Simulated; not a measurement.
## Simulated STM of Co monolayer on Cr(100), started ferromagnetic

Wanted: filled- and empty-state images of Co monolayer on Cr(100), started ferromagnetic.

Main program and level: unnamed code; plane-wave DFT, PBE, built-in PAW, in the first sound run; inputs show where later runs differ.

## Step 1: Starting point

The cell holds 12 atoms: 10 Cr and 2 Co. Its edges and angles: a = 4.073 Å, b = 4.073 Å, c = 24.119 Å, α = 90.0°, β = 90.0°, γ = 90.0°. Vacuum lies along c.

## Step 2: Relaxing the slab

The structure is relaxed first, because levels and dipoles at a surface follow the positions of the outer atoms.

Contents of input.yaml:

```yaml
crystal:
  lattice:
    - [4.0729350596, 0.0, 0.0]
    - [0.0, 4.0729350596, 0.0]
    - [0.0, 0.0, 24.1191942446]
  atoms:
    - { symbol: Cr, position: [0.0, 0.5, 0.3524164163], spin: 2.0 }
    - { symbol: Cr, position: [0.5, 0.0, 0.3524164163], spin: 2.0 }
    - { symbol: Cr, position: [0.0, 0.0, 0.4121199033], spin: -2.0 }
    - { symbol: Cr, position: [0.5, 0.5, 0.4121199033], spin: -2.0 }
    - { symbol: Cr, position: [0.0, 0.5, 0.4718233903], spin: 2.0 }
    - { symbol: Cr, position: [0.5, 0.0, 0.4718233903], spin: 2.0 }
    - { symbol: Cr, position: [0.0, 0.0, 0.5315268773], spin: -2.0 }
    - { symbol: Cr, position: [0.5, 0.5, 0.5315268773], spin: -2.0 }
    - { symbol: Cr, position: [0.0, 0.5, 0.5912303643], spin: 2.0 }
    - { symbol: Cr, position: [0.5, 0.0, 0.5912303643], spin: 2.0 }
    - { symbol: Co, position: [0.0, 0.0, 0.6475835837], spin: 3.0 }
    - { symbol: Co, position: [0.5, 0.5, 0.6475835837], spin: 3.0 }
magnetization:
  spin_polarized: true
kpoints:
  mp_grid: { grid: [7, 7, 1] }
hamiltonian:
  xc: pbe
scf:
  occupations: { method: fermi_dirac, width: 0.1 }
  convergence: { dr2_threshold: 1.0e-08 }
efield:
  axis: 3
  dipole_correction: true
  ramp_position: 0.97
  ramp_width: 0.06
relax:
  f_tol: 0.015
  max_steps: 90
  constraints: [{ sites: [0, 1, 2, 3] }]
output:
  write_potential: true
  write_density: true
  volumetric_format: npy
```

Run with:

```sh
$ dft run input.yaml --threads 4 --pin off --max-ram 12288MiB --backend cpu --events-out ev --progress --plain --runs-dir out
```

Numbers of over 12 decimals in the logs are rounded to 6 here.

What it wrote:

```text
Engine: dft, aarch64-unknown-linux-gnu
Pseudopotentials: kind: paw
Pseudopotential: Cr, paw, valence charge 14, recommended cutoff 420 eV (normal), Cr.paw
Pseudopotential: Co, paw, valence charge 17, recommended cutoff 420 eV (normal), Co.paw
Functional definition: PBE
  parameter kappa = 0.804
  parameter beta = 0.066725
  exchange = pbe_x(kappa = kappa, mu = beta*pi^2/3)
  correlation = pbe_c(beta = beta)
Crystal: 12 atoms, lattice volume = 400.108 Å³
Basis set: ecut = 420 eV, 7849 PW (Γ), exchange–correlation on 60×60×324 points (8 copies of the dense FFT grid, shifted against one another)
Bands: 120, of which v1, the nominal top of the filled ones, is band 87 counted from 1 (86 counted from 0)
Symmetry: 16 space group operations
k-points: 10 of 49
Non-local potential: Cr, projectors of the file, l = 0: 3, l = 1: 2, l = 2: 3, l = 3: 1
Non-local potential: Co, projectors of the file, l = 0: 3, l = 1: 2, l = 2: 3, l = 3: 1
PAW form: soft (Blöchl's): semilocal exchange-correlation on the pseudo side does not see the compensation charge
PAW one-centre angular grid: Cr, 590 points (default); XC on 64 Gauss nodes
PAW one-centre angular grid: Co, 590 points (default); XC on 64 Gauss nodes
Initial density: superposition of atomic densities (neutral atoms: chi_scale 0, normalization atom)
Starting moments: Σ|m| = 26 μB on 12 of 12 sites
Initial wavefunctions: pseudopotential atomic-orbital guess
Functional: x = pbe(κ = 0.804, μ = 0.219515), c = pbe(β = 0.066725)
SCF iter   1: F=—  HF=-44040.996079 eV  |F-HF|=—  |Δ(HF+E_count)|=         —  Δρ=6.25e-2 (↑6.16e-2 ↓6.25e-2)  dr2=7.59e1  dr2_m=1.66e0  M=8.797 μB ∫|m|=19.757 μB  β_m=1.00  ethr=3.10e-3  p=-0.000 e·Å  D=-5.28e-7 V/Å  ΔV_dip=0.00 eV  dr2_dipole=6.11e0  V_vac-E_F(+/−)=6.64/6.64 eV  ⟨swp⟩=8.8  Hψ=11495  notcnv=0  defer=8
Mixer restart at iter 1: flushing history
efield: sawtooth ramp at fractional position 0.9700 (set: `efield.ramp_position`, or a place that a band, a saddle search or an elastic batch's reference lends), width 0.0600; the density the first Hamiltonian is built on has a dipole p = -0.000 e·Å; the dipole correction subtracts the counter field D = -5.28e-7 V/Å, which shifts the + side's vacuum level by +0.00 eV against the − side's; the planar-averaged density in the ramp window peaks in size at 6.6e-6 e/Å³
preconditioner: auto → LDOS  [metal: Δε(μ)=0.037 eV  Ē_g=5.244 eV  σ=0.100 eV  W_gap=0.09  n_scr=98 (ndim 8)  ℏωp=16.4 eV  f_vac=0.563  D(μ)=13.25/eV (n_scr^D=114)]
spin=Collinear: LDOS preconditioning applied to the charge; magnetization (m = ρ↑ − ρ↓) channel mixes plain (no charge-response kernel on spin).
SCF iter   2: F=—  HF=-44022.221966 eV  |F-HF|=—  |Δ(HF+E_count)|=    1.88e1  Δρ=2.47e-2 (↑1.73e-2 ↓2.47e-2)  dr2=1.10e1  dr2_m=3.56e-1  M=8.621 μB ∫|m|=20.512 μB  β_m=0.35  ethr=3.10e-3  p=-0.033 e·Å  D=-1.49e-2 V/Å  ΔV_dip=0.36 eV  dr2_dipole=1.38e0  V_vac-E_F(+/−)=5.53/5.17 eV  ⟨swp⟩=3.0  Hψ=6051  notcnv=0  defer=89
density mixer auto → msr1: a metal under ldos (density of states about μ 2.60 of a free-electron gas's, 98 screened modes)
SCF iter   3: F=—  HF=-44021.439004 eV  |F-HF|=—  |Δ(HF+E_count)|=   7.83e-1  Δρ=1.57e-2 (↑1.23e-2 ↓1.57e-2)  dr2=7.95e-1  dr2_m=4.94e-1  M=8.391 μB ∫|m|=20.441 μB  β_m=0.58  ethr=3.10e-3  p=-0.044 e·Å  D=-2.00e-2 V/Å  ΔV_dip=0.48 eV  dr2_dipole=5.53e-2  V_vac-E_F(+/−)=4.74/4.26 eV  ⟨swp⟩=2.7  Hψ=4149  notcnv=0  defer=48
SCF iter   4: F=—  HF=-44022.557608 eV  |F-HF|=—  |Δ(HF+E_count)|=    1.12e0  Δρ=1.13e-2 (↑8.91e-3 ↓1.13e-2)  dr2=9.43e-2  dr2_m=3.58e-1  M=8.012 μB ∫|m|=19.825 μB  β_m=0.79  ethr=4.57e-4  p=-0.047 e·Å  D=-2.13e-2 V/Å  ΔV_dip=0.51 eV  dr2_dipole=5.23e-3  V_vac-E_F(+/−)=4.35/3.84 eV  ⟨swp⟩=3.2  Hψ=4731  notcnv=0  defer=49
SCF iter   5: F=—  HF=-44023.683963 eV  |F-HF|=—  |Δ(HF+E_count)|=         —  Δρ=3.04e-2 (↑3.04e-2 ↓2.42e-2)  dr2=1.83e-1  dr2_m=2.71e0  M=7.098 μB ∫|m|=18.805 μB  β_m=1.00  ethr=5.42e-5  p=-0.037 e·Å  D=-1.69e-2 V/Å  ΔV_dip=0.41 eV  dr2_dipole=4.43e-3  V_vac-E_F(+/−)=4.20/3.79 eV  ⟨swp⟩=3.0  Hψ=5429  notcnv=0  defer=41  κ⁻¹=7.2e-4(r=3)
SCF iter   6: F=—  HF=-44023.541157 eV  |F-HF|=—  |Δ(HF+E_count)|=   1.43e-1  Δρ=1.11e-2 (↑9.20e-3 ↓1.11e-2)  dr2=2.52e0  dr2_m=2.58e-1  M=7.153 μB ∫|m|=17.861 μB  β_m=0.79  ethr=2.87e-5  p=-0.073 e·Å  D=-3.30e-2 V/Å  ΔV_dip=0.80 eV  dr2_dipole=1.09e0  V_vac-E_F(+/−)=4.41/3.61 eV  ⟨swp⟩=3.2  Hψ=6102  notcnv=0  defer=38
SCF iter   7: F=—  HF=-44023.712257 eV  |F-HF|=—  |Δ(HF+E_count)|=   1.71e-1  Δρ=1.47e-2 (↑1.47e-2 ↓1.10e-2)  dr2=1.42e0  dr2_m=2.03e-1  M=6.726 μB ∫|m|=18.135 μB  β_m=0.48  ethr=2.87e-5  p=-0.032 e·Å  D=-1.45e-2 V/Å  ΔV_dip=0.35 eV  dr2_dipole=8.42e-2  V_vac-E_F(+/−)=3.99/3.64 eV  ⟨swp⟩=3.8  Hψ=6390  notcnv=0  defer=36
SCF iter   8: F=—  HF=-44023.330240 eV  |F-HF|=—  |Δ(HF+E_count)|=   3.82e-1  Δρ=3.65e-3 (↑3.65e-3 ↓3.63e-3)  dr2=1.48e-1  dr2_m=3.82e-2  M=6.947 μB ∫|m|=18.148 μB  β_m=0.52  ethr=2.87e-5  p=-0.059 e·Å  D=-2.65e-2 V/Å  ΔV_dip=0.64 eV  dr2_dipole=5.50e-2  V_vac-E_F(+/−)=4.28/3.64 eV  ⟨swp⟩=3.0  Hψ=5976  notcnv=0  defer=36
SCF iter   9: F=—  HF=-44023.343632 eV  |F-HF|=—  |Δ(HF+E_count)|=   1.34e-2  Δρ=1.67e-3 (↑1.67e-3 ↓1.53e-3)  dr2=1.54e-2  dr2_m=8.35e-3  M=6.897 μB ∫|m|=17.979 μB  β_m=0.66  ethr=2.87e-5  p=-0.056 e·Å  D=-2.52e-2 V/Å  ΔV_dip=0.61 eV  dr2_dipole=6.97e-3  V_vac-E_F(+/−)=4.32/3.71 eV  ⟨swp⟩=2.0  Hψ=3856  notcnv=0  defer=36
SCF iter  10: F=—  HF=-44023.348522 eV  |F-HF|=—  |Δ(HF+E_count)|=   4.89e-3  Δρ=9.03e-4 (↑9.03e-4 ↓8.17e-4)  dr2=2.77e-3  dr2_m=2.23e-3  M=6.855 μB ∫|m|=17.853 μB  β_m=0.83  ethr=8.87e-6  p=-0.053 e·Å  D=-2.41e-2 V/Å  ΔV_dip=0.58 eV  dr2_dipole=6.19e-4  V_vac-E_F(+/−)=4.32/3.74 eV  ⟨swp⟩=2.2  Hψ=3811  notcnv=0  defer=34
SCF iter  11: F=—  HF=-44023.348313 eV  |F-HF|=—  |Δ(HF+E_count)|=   2.09e-4  Δρ=3.95e-4 (↑3.95e-4 ↓3.33e-4)  dr2=1.23e-3  dr2_m=2.17e-4  M=6.855 μB ∫|m|=17.867 μB  β_m=0.65  ethr=1.59e-6  p=-0.055 e·Å  D=-2.50e-2 V/Å  ΔV_dip=0.60 eV  dr2_dipole=1.64e-5  V_vac-E_F(+/−)=4.33/3.73 eV  ⟨swp⟩=3.1  Hψ=4677  notcnv=0  defer=34
SCF iter  12: F=—  HF=-44023.347939 eV  |F-HF|=—  |Δ(HF+E_count)|=   3.74e-4  Δρ=2.00e-4 (↑1.59e-4 ↓2.00e-4)  dr2=8.28e-5  dr2_m=1.09e-4  M=6.857 μB ∫|m|=17.868 μB  β_m=0.60  ethr=7.08e-7  p=-0.055 e·Å  D=-2.48e-2 V/Å  ΔV_dip=0.60 eV  dr2_dipole=1.58e-5  V_vac-E_F(+/−)=4.33/3.73 eV  ⟨swp⟩=2.8  Hψ=4133  notcnv=0  defer=34
[...]
SCF iter   5: F=—  HF=-44023.465992 eV  |F-HF|=—  |Δ(HF+E_count)|=   1.69e-5  Δρ=3.79e-5 (↑3.56e-5 ↓3.79e-5)  dr2=2.06e-5  dr2_m=3.31e-6  M=6.263 μB ∫|m|=17.429 μB  β_m=0.59  ethr=2.20e-8  p=-0.064 e·Å  D=-2.88e-2 V/Å  ΔV_dip=0.70 eV  dr2_dipole=1.46e-6  V_vac-E_F(+/−)=4.43/3.73 eV  ⟨swp⟩=3.1  Hψ=4812  notcnv=0  defer=38
SCF iter   6: F=—  HF=-44023.465997 eV  |F-HF|=—  |Δ(HF+E_count)|=   5.26e-6  Δρ=3.21e-5 (↑3.21e-5 ↓2.53e-5)  dr2=1.52e-6  dr2_m=2.72e-6  M=6.264 μB ∫|m|=17.427 μB  β_m=0.73  ethr=1.19e-8  p=-0.064 e·Å  D=-2.89e-2 V/Å  ΔV_dip=0.70 eV  dr2_dipole=8.36e-8  V_vac-E_F(+/−)=4.43/3.73 eV  ⟨swp⟩=2.1  Hψ=3657  notcnv=0  defer=38
SCF iter   7: F=—  HF=-44023.466000 eV  |F-HF|=—  |Δ(HF+E_count)|=   2.70e-6  Δρ=1.61e-5 (↑1.61e-5 ↓1.23e-5)  dr2=9.84e-7  dr2_m=5.51e-7  M=6.264 μB ∫|m|=17.428 μB  β_m=0.78  ethr=8.76e-10  p=-0.064 e·Å  D=-2.89e-2 V/Å  ΔV_dip=0.70 eV  dr2_dipole=4.13e-8  V_vac-E_F(+/−)=4.43/3.73 eV  ⟨swp⟩=3.0  Hψ=4864  notcnv=0  defer=38
SCF iter   8: F=—  HF=-44023.466000 eV  |F-HF|=—  |Δ(HF+E_count)|=   1.12e-7  Δρ=1.17e-5 (↑1.17e-5 ↓4.00e-6)  dr2=9.26e-7  dr2_m=8.34e-8  M=6.265 μB ∫|m|=17.429 μB  β_m=0.63  ethr=5.66e-10  p=-0.064 e·Å  D=-2.89e-2 V/Å  ΔV_dip=0.70 eV  dr2_dipole=1.55e-7  V_vac-E_F(+/−)=4.43/3.73 eV  ⟨swp⟩=2.6  Hψ=4357  notcnv=0  defer=38
SCF iter   9: F=—  HF=-44023.466000 eV  |F-HF|=—  |Δ(HF+E_count)|=   9.77e-8  Δρ=2.57e-6 (↑2.57e-6 ↓1.94e-6)  dr2=4.78e-8  dr2_m=1.07e-8  M=6.264 μB ∫|m|=17.429 μB  β_m=0.57  ethr=5.32e-10  p=-0.064 e·Å  D=-2.89e-2 V/Å  ΔV_dip=0.70 eV  dr2_dipole=5.07e-11  V_vac-E_F(+/−)=4.43/3.73 eV  ⟨swp⟩=2.0  Hψ=3284  notcnv=0  defer=38
SCF iter  10: F=—  HF=-44023.466000 eV  |F-HF|=—  |Δ(HF+E_count)|=   9.59e-9  Δρ=1.01e-6 (↑1.01e-6 ↓6.42e-7)  dr2=4.73e-9  dr2_m=1.59e-9  M=6.264 μB ∫|m|=17.429 μB  β_m=0.74  ethr=2.75e-11  p=-0.064 e·Å  D=-2.89e-2 V/Å  ΔV_dip=0.70 eV  dr2_dipole=8.30e-12  V_vac-E_F(+/−)=4.43/3.73 eV  ⟨swp⟩=3.5  Hψ=5049  notcnv=0  defer=38
SCF iter  11: F=—  HF=-44023.466000 eV  |F-HF|=—  |Δ(HF+E_count)|=   7.14e-8  Δρ=5.37e-7 (↑4.06e-7 ↓5.37e-7)  dr2=2.63e-9  dr2_m=5.21e-10  M=6.265 μB ∫|m|=17.429 μB  β_m=0.67  ethr=2.72e-12  p=-0.064 e·Å  D=-2.89e-2 V/Å  ΔV_dip=0.70 eV  dr2_dipole=1.72e-10  V_vac-E_F(+/−)=4.43/3.73 eV  ⟨swp⟩=2.8  Hψ=4461  notcnv=0  defer=38
SCF iter  12: F=-44023.466000 eV  HF=-44023.466000 eV  |F-HF|=4.01e-9  |Δ(HF+E_count)|=   5.55e-9  Δρ=4.72e-7 (↑4.24e-7 ↓4.72e-7)  dr2=4.44e-9  dr2_m=1.69e-10  M=6.264 μB ∫|m|=17.429 μB  ethr=1.51e-12  p=-0.064 e·Å  D=-2.89e-2 V/Å  ΔV_dip=0.70 eV  dr2_dipole=7.67e-10  V_vac-E_F(+/−)=4.43/3.73 eV  ⟨swp⟩=5.8  Hψ=12783  notcnv=0
SCF 5 converged in 12 iterations: F = -44023.466000 eV  dr2 = 4.44e-9
relax step   5: F+E_penalty+E_count = -44023.46599982 eV  Δ(F+E_penalty+E_count) = -1.674e-3 eV  max|allowed force component| = 1.697e-3 eV/Å  Δτ_max = 0.0156 Å  (12 SCF iters, accepted)
NSCF: frozen V_eff on 10 k-points
the band table was solved once a step of the walk had ended and its energy, with any forces and stress, was formed, with the checks that follow a solve (11154 applications of the Hamiltonian). They found nothing against the state; the energy, forces and stress were not computed again (output.eigenvalues in the input reference)
WARN: The output density's exchange-correlation potential varies sharply where the density is thin. Do not read a vacuum level from v_tot or v_xc, or from such a field of the output density. On a cell that repeats whose density bears no net charge and no dipole along the vacuum's axis use v_es (v_loc + v_h of the components); under efield.dipole_correction with no amplitude use v_es + v_field, which holds any externa [...]
SCF converged after 12 iterations
Magnetization: 6.2645 μB (90.1322 up, 83.8678 down)
Absolute magnetization: 17.4284 μB (∫|ρ↑−ρ↓|, with the PAW one-centre terms)
Spin contamination: 2.9691 ħ² per cell (⟨S²⟩ above its minimum at these occupations)
Per-site moments (μB) at R_I (Å): [(2.573845, 1.028838), (2.573845, 1.028838), (-1.504520, 1.028838), (-1.504520, 1.028838), (1.044196, 1.019913), (1.044196, 1.019913), (-1.037133, 1.019913), (-1.037133, 1.019913), (0.826476, 0.979198), (0.826476, 0.979198), (0.810337, 0.979198), (0.810337, 0.979198)]
Free energy (F): -44023.466000 eV
Harris-Foulkes:  -44023.466000 eV  (|F-HF|=4.01e-9)
Internal energy: -44023.113127 eV  (E = F + TS)
E sigma→0 (E₀):  -44023.289563 eV
Entropy (-TS):   -0.352873 eV (-29.406 meV/atom)
Fermi energy:    4.076555 eV
Dipole field:    D = -0.028943 V/Å  (p = -0.063998 e·Å, saw-weighted, corrected)
Work function:   Φ+ = 4.4325 eV   Φ− = 3.7344 eV
Levels:          The Fermi level and band energies are counted from a zero that moves with the ramp; work functions are not
--- Per-component energies (eV) ---
  E_band       = -4549.397047
  E_kinetic    = 4330.474200
  E_local      = -295602.565117  (includes V_loc(G=0)·N_el)
  E_nonlocal   = 1713.458228
  E_hartree    = 145292.929216
  E_xc         = -1708.309708
  E_vxc        = -2183.041608  (∫ρ·V_xc dr)
  E_paw        = -14993.804641  (= ΣΔE_a)
  E_vpaw       = -3394.217869  (= ΣTr[D̂ρ^β])
  E_aug_tail   = 0.003794  (compensation charges beyond the density's cutoff)
  E_efield     = 0.000926  (sawtooth field / dipole correction)
  E_vefield    = 0.631969  (∫n·V_field dr)
  E_ewald      = 116944.699975
  E_smearing   = -0.352873  (= −TS)
  E_closure    = 0.000000  (closes the sum)
  Σ components = -44023.466000   (vs F -44023.466000, Δ=0.00e0)
--- Forces (eV/Å), atoms counted from 1 ---
  atom   1  Cr     0.00000000    -0.00000000     0.50513077
  atom   2  Cr     0.00000000    -0.00000000     0.50513077
  atom   3  Cr    -0.00000000    -0.00000000    -0.50154613
  atom   4  Cr    -0.00000000    -0.00000000    -0.50154613
  atom   5  Cr    -0.00000000     0.00000000    -0.00169714
  atom   6  Cr    -0.00000000     0.00000000    -0.00169714
  atom   7  Cr     0.00000000    -0.00000000     0.00020853
  atom   8  Cr     0.00000000    -0.00000000     0.00020853
  atom   9  Cr    -0.00000000    -0.00000000    -0.00080891
  atom  10  Cr    -0.00000000    -0.00000000    -0.00080891
  atom  11  Co    -0.00000000     0.00000000    -0.00125229
  atom  12  Co    -0.00000000     0.00000000    -0.00125229
  max |Σ_I F_I| component: 6.97e-5 eV/Å
--- Band table (eV; the first three rows and the last of 20) ---
  k-point 0 ↑: bands = [... 83 lower, 3.2135, 3.2356, 3.4436, 3.5300, 3.5300, 3.8925, 4.0222, 4.2829, ... 29 higher]
  k-point 1 ↑: bands = [... 83 lower, 3.1534, 3.2589, 3.5213, 3.6689, 3.6982, 3.9415, 4.1945, 4.2046, ... 29 higher]
  k-point 2 ↑: bands = [... 83 lower, 3.1923, 3.2952, 3.3444, 3.4734, 3.6575, 3.8867, 3.9762, 4.0219, ... 29 higher]
  k-point 9 ↓: bands = [... 83 lower, 4.1241, 4.3577, 4.5294, 4.5428, 4.6013, 4.7709, 4.7814, 4.8884, ... 29 higher]
--- Relaxed structure (5 steps of the walk, 5 accepted, 0 SCFs on fresh bases) ---
  F+E_penalty+E_count = -44023.46599982 eV   max|allowed force component| = 1.697e-3 eV/Å
  atoms:
    - { symbol: Cr, position: [0.0, 0.5, 0.352416] }
    - { symbol: Cr, position: [0.5, 0.0, 0.352416] }
    - { symbol: Cr, position: [0.0, 0.0, 0.412120] }
    - { symbol: Cr, position: [0.5, 0.5, 0.412120] }
    - { symbol: Cr, position: [1.1235177813263023e-18, 0.5, 0.472800] }
    - { symbol: Cr, position: [0.5, 0, 0.472800] }
    - { symbol: Cr, position: [-6.801194385691409e-19, 0, 0.530936] }
    - { symbol: Cr, position: [0.5, 0.5, 0.530936] }
    - { symbol: Cr, position: [2.8365152390574166e-19, 0.5, 0.591477] }
    - { symbol: Cr, position: [0.5, 0, 0.591477] }
    - { symbol: Co, position: [-6.368107893159426e-18, 0, 0.642049] }
    - { symbol: Co, position: [0.5, 0.5, 0.642049] }
```

Elapsed: 5.1 min, on 4 threads of Arm Neoverse V1, shared host; peak memory 1.6 GiB.

The steps of the relaxation:

```tsv
step	energy less that of the first step (eV)	largest force component (eV/Å)
1	0.0000	0.7572
2	-0.0806	0.4588
3	-0.1163	0.1108
4	-0.1164	0.0940
5	-0.1181	0.0017
```

The run keeps the 16 symmetry operations that it works with, so distortions that break them were not tested.

The atoms that moved most (Å):

```tsv
atom	dx	dy	dz	length
Co11	0.000	0.000	-0.133	0.133
Co12	0.000	0.000	-0.133	0.133
Cr5	0.000	0.000	0.024	0.024
Cr6	0.000	0.000	0.024	0.024
Cr7	0.000	0.000	-0.014	0.014
Cr8	0.000	0.000	-0.014	0.014
Cr9	0.000	0.000	0.006	0.006
Cr10	0.000	0.000	0.006	0.006
```

Numbers from this step:

```yaml
energy_at_zero_smearing: -44023.2896 eV
total_moment: 6.264 μB
work_function_upper_face: 4.432 eV
work_function_lower_face: 3.734 eV
dipole_along_the_normal: -0.06400 e·Å
step_between_the_vacuum_levels: 0.6981 eV
```

Site moment by atom:

```tsv
atom	site moment (μB)
Cr1	2.57
Cr2	2.57
Cr3	-1.50
Cr4	-1.50
Cr5	1.04
Cr6	1.04
Cr7	-1.04
Cr8	-1.04
Cr9	0.83
Cr10	0.83
Co11	0.81
Co12	0.81
```

The relaxation took 5 steps and lowered the energy by 0.12 eV; the largest force on the free atoms ends at 0.0017 eV/Å.

The work function of the upper face is 4.43 eV.

(Part 1 of 5 ends here.)

[Logs are printed without paths, hosts, clocks, repeated set-up lines and the standing remarks that a program may print on its own settings, such as how far it seeks lower states.]

[Hosts, paths, dates, database ids (printed as entryN), source tags and the programs' standing remarks are cut or masked in the printed files.]
